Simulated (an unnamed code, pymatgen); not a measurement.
# SiH2Rh: diffraction from a script

Wanted: positions, intensities and indices of the lines of SiH2Rh. A made-up structure: cell and coordinates come from a PBE relaxation of a made-up starting structure.

Library: pymatgen 2026.9.24; kinematic powder X-ray diffraction, neutral independent atoms without anomalous dispersion, Lorentz-polarisation factor of an unpolarised beam without monochromator. For the neutron runs: kinematic powder neutron diffraction, constant wavelength, bound coherent scattering lengths of natural elements, Lorentz factor 1/(sin² θ cos θ), nuclear scattering alone.

## Run 1: X-rays of λ = 0.7749 Å

run.py:

```python
from pymatgen.analysis.diffraction.xrd import XRDCalculator
from pymatgen.core import Lattice, Structure

s = Structure.from_spacegroup(
    "P2/m", Lattice.from_parameters(3.8368, 2.77119, 6.792, 90, 102.13878, 90),
    ["Rh", "Si", "H", "H", "H", "H"],
    [[0.60829, 0, 0.80226],
     [0.05922, 0.5, 0.68699],
     [0, 0, 0.5],
     [0.5, 0.5, 0],
     [0.5, 0, 0.5],
     [0, 0, 0]], tol=1e-3)
print(s.composition.formula, "|", len(s), "sites | density %.3f g/cm^3" % s.density)
calc = XRDCalculator(wavelength=0.7749, debye_waller_factors={"Rh": 0.88, "Si": 0.98, "H": 1.7})
pat = calc.get_pattern(s, two_theta_range=(1, 30))
print("2theta      d       I   hkl x multiplicity")
for tt, d, i, hkls in zip(pat.x, pat.d_hkls, pat.y, pat.hkls):
    if i >= 1:
        print("%7.3f %7.4f %7.2f  " % (tt, d, i) + " ".join("(" + " ".join(map(str, h["hkl"])) + ")x%d" % h["multiplicity"] for h in hkls))
```

```console
$ python run.py
```

```text
Si2 H4 Rh2 | 8 sites | density 6.257 g/cm^3
2theta      d       I   hkl x multiplicity
  6.690  6.6401   24.47  (0 0 1)x2
 11.858  3.7510   39.74  (1 0 0)x2
 12.333  3.6068    3.06  (1 0 -1)x2
 13.403  3.3201  100.00  (0 0 2)x2
 14.809  3.0064   61.48  (1 0 1)x2
 15.937  2.7948   55.26  (1 0 -2)x2
 16.074  2.7712   37.39  (0 1 0)x2
 17.428  2.5574   18.56  (0 1 1)x4
 20.021  2.2289   75.34  (1 1 0)x4
 20.163  2.2134   12.34  (0 0 3)x2
 20.310  2.1975   20.57  (1 1 -1)x4
 20.986  2.1275   22.58  (0 1 2)x4
 21.158  2.1103    9.95  (1 0 -3)x2
 21.923  2.0376   38.59  (1 1 1)x4
 22.711  1.9678   62.56  (1 1 -2)x4
 23.368  1.9132   27.85  (2 0 -1)x2
 23.845  1.8755    3.84  (2 0 0)x2
 24.812  1.8034   10.90  (2 0 -2)x2
 25.553  1.7520    8.03  (1 1 2)x4
 25.555  1.7518   24.58  (1 0 3)x2
 25.892  1.7294   39.40  (0 1 3)x4
 26.143  1.7131   19.01  (2 0 1)x2
 26.995  1.6600    1.04  (0 0 4)x2
 27.128  1.6520   11.77  (1 0 -4)x2
 27.898  1.6073    4.92  (2 0 -3)x2
 28.492  1.5744    9.58  (2 1 -1)x4
 29.705  1.5115   11.79  (2 1 -2)x4
```

Run time: 2.5 s on 4 threads of AMD EPYC 7R13 Processor (Zen 3), on a shared host, peak memory 0.16 GiB.

27 lines are printed; the strongest is 002 at 13.40° (d = 3.320 Å).

## Run 2: neutrons of λ = 1.622 Å

File sample.cif:

```cif
data_sample
_cell_length_a 3.83680
_cell_length_b 2.77119
_cell_length_c 6.79200
_cell_angle_alpha 90.0000
_cell_angle_beta 102.1388
_cell_angle_gamma 90.0000
_space_group_name_H-M_alt 'P2/m'
_space_group_IT_number 10
loop_
_space_group_symop_operation_xyz
  'x,y,z'
  '-x,-y,-z'
  '-x,y,-z'
  'x,-y,z'
loop_
_atom_site_label
_atom_site_type_symbol
_atom_site_fract_x
_atom_site_fract_y
_atom_site_fract_z
_atom_site_occupancy
  Rh1 Rh 0.60829 0.000000 0.80226 1
  Si1 Si 0.05922 0.500000 0.68699 1
  H1 H 0.000000 0.000000 0.500000 1
  H2 H 0.500000 0.500000 0.000000 1
  H3 H 0.500000 0.000000 0.500000 1
  H4 H 0.000000 0.000000 0.000000 1
```

Contents of run.py:

```python
from pymatgen.analysis.diffraction.neutron import NDCalculator
from pymatgen.core import Structure

s = Structure.from_file("sample.cif")
print(s.composition.formula, "|", len(s), "sites | density %.3f g/cm^3" % s.density)
calc = NDCalculator(wavelength=1.622)
pat = calc.get_pattern(s, two_theta_range=(0, 70))
from math import pi
print("  2theta        Q        d        I  hkl")
for tt, d, i, hkls in zip(pat.x, pat.d_hkls, pat.y, pat.hkls):
    if i >= 1:
        print(f"{tt:8.3f} {2 * pi / d:8.4f} {d:8.4f} {i:8.2f}  " + " ".join("(" + " ".join(map(str, h["hkl"])) + ")x%d" % h["multiplicity"] for h in hkls))
```

```console
$ python run.py
```

```text
Si2 H4 Rh2 | 8 sites | density 6.257 g/cm^3
  2theta        Q        d        I  hkl
  28.278   1.8925   3.3201   100.00  (0 0 2)x2
  31.300   2.0899   3.0064     9.39  (1 0 1)x2
  33.737   2.2481   2.7948     5.69  (1 0 -2)x2
  34.034   2.2673   2.7712     1.26  (0 1 0)x2
  36.977   2.4569   2.5574    28.04  (0 1 1)x4
  42.034   2.7786   2.2613     1.25  (1 0 2)x2
  42.675   2.8190   2.2289    61.41  (1 1 0)x4
  44.816   2.9533   2.1275    11.42  (0 1 2)x4
  45.200   2.9773   2.1103     6.55  (1 0 -3)x2
  46.908   3.0836   2.0376    26.10  (1 1 1)x4
  48.677   3.1929   1.9678     4.72  (1 1 -2)x4
  50.162   3.2841   1.9132    12.21  (2 0 -1)x2
  51.242   3.3501   1.8755     1.55  (2 0 0)x2
  53.449   3.4840   1.8034    20.72  (2 0 -2)x2
  55.155   3.5866   1.7518    10.59  (1 0 3)x2
  55.931   3.6331   1.7294     6.60  (0 1 3)x4
  56.511   3.6677   1.7131     6.81  (2 0 1)x2
  57.769   3.7424   1.6789     9.38  (1 1 -3)x4
  58.490   3.7850   1.6600     4.47  (0 0 4)x2
  58.802   3.8033   1.6520     4.83  (1 0 -4)x2
  60.607   3.9092   1.6073     4.24  (2 0 -3)x2
  62.009   3.9908   1.5744     1.36  (2 1 -1)x4
  62.952   4.0453   1.5532     6.81  (2 1 0)x4
  64.897   4.1568   1.5115    13.72  (2 1 -2)x4
  65.301   4.1799   1.5032     8.60  (2 0 2)x2
  67.636   4.3119   1.4572    13.23  (2 1 1)x4
  69.714   4.4279   1.4190     9.13  (1 1 -4)x4
```

Time and hardware: 2.4 s on 4 threads of AMD EPYC 7R13 Processor (Zen 3) (shared host), peak memory 0.16 GiB.

27 lines are printed; the strongest is 002 at 28.28° (d = 3.320 Å).

## Run 3: Cu Kα (mean) X-rays, λ = 1.54184 Å

Changes to run.py:

```diff
@@ -1 +1 @@
-from pymatgen.analysis.diffraction.neutron import NDCalculator
+from pymatgen.analysis.diffraction.xrd import XRDCalculator
@@ -6 +6 @@
-calc = NDCalculator(wavelength=1.622)
+calc = XRDCalculator(wavelength="CuKa")
@@ -11 +11 @@
-    if i >= 1:
+    if i >= 0.1:
```

```console
$ python run.py
```

```text
Si2 H4 Rh2 | 8 sites | density 6.257 g/cm^3
  2theta        Q        d        I  hkl
  13.334   0.9462   6.6401    24.83  (0 0 1)x2
  23.720   1.6751   3.7510    39.84  (1 0 0)x2
  24.683   1.7420   3.6068     3.06  (1 0 -1)x2
  26.853   1.8925   3.3201   100.00  (0 0 2)x2
  29.716   2.0899   3.0064    61.26  (1 0 1)x2
  32.024   2.2481   2.7948    54.83  (1 0 -2)x2
  32.305   2.2673   2.7712    37.07  (0 1 0)x2
  35.089   2.4569   2.5574    18.34  (0 1 1)x4
  40.471   2.8190   2.2289    74.01  (1 1 0)x4
  40.767   2.8387   2.2134    12.05  (0 0 3)x2
  41.075   2.8593   2.1975    20.27  (1 1 -1)x4
  42.491   2.9533   2.1275    21.97  (0 1 2)x4
  42.853   2.9773   2.1103     9.79  (1 0 -3)x2
  44.462   3.0836   2.0376    37.61  (1 1 1)x4
  46.128   3.1929   1.9678    61.07  (1 1 -2)x4
  47.525   3.2841   1.9132    27.17  (2 0 -1)x2
  48.541   3.3501   1.8755     3.77  (2 0 0)x2
  50.615   3.4840   1.8034    10.54  (2 0 -2)x2
  52.210   3.5863   1.7520     7.87  (1 1 2)x4
  52.216   3.5866   1.7518    23.90  (1 0 3)x2
  52.944   3.6331   1.7294    38.38  (0 1 3)x4
  53.489   3.6677   1.7131    18.45  (2 0 1)x2
  55.343   3.7850   1.6600     1.01  (0 0 4)x2
  55.635   3.8033   1.6520    11.43  (1 0 -4)x2
  57.325   3.9092   1.6073     4.81  (2 0 -3)x2
  58.635   3.9908   1.5744     9.24  (2 1 -1)x4
  61.331   4.1568   1.5115    11.47  (2 1 -2)x4
  61.708   4.1799   1.5032     0.33  (2 0 2)x2
  62.748   4.2432   1.4808    12.53  (1 1 3)x4
  63.883   4.3119   1.4572    14.56  (2 1 1)x4
  65.551   4.4121   1.4241     1.17  (0 1 4)x4
  65.815   4.4279   1.4190     8.11  (1 1 -4)x4
[... 5 lines left out ...]
```

Run time: 2.1 s on 4 threads of AMD EPYC 7R13 Processor (Zen 3), with other jobs on the host, peak memory 0.18 GiB.

37 lines are printed; the strongest is 002 at 26.85° (d = 3.320 Å).

**Reading.** The cell of run 1 is monoclinic, P2/m. In the true structure no condition holds for general hkl: the lattice is primitive. The space group sets no further condition on zones or rows. Absences alone leave P2, Pm and P2/m; intensities must choose among them.

[Logs are printed without paths, hosts, clocks, repeated set-up lines and the standing remarks that a program may print on its own settings, such as how far it seeks lower states.]

[A formula made up here can match a known compound.]
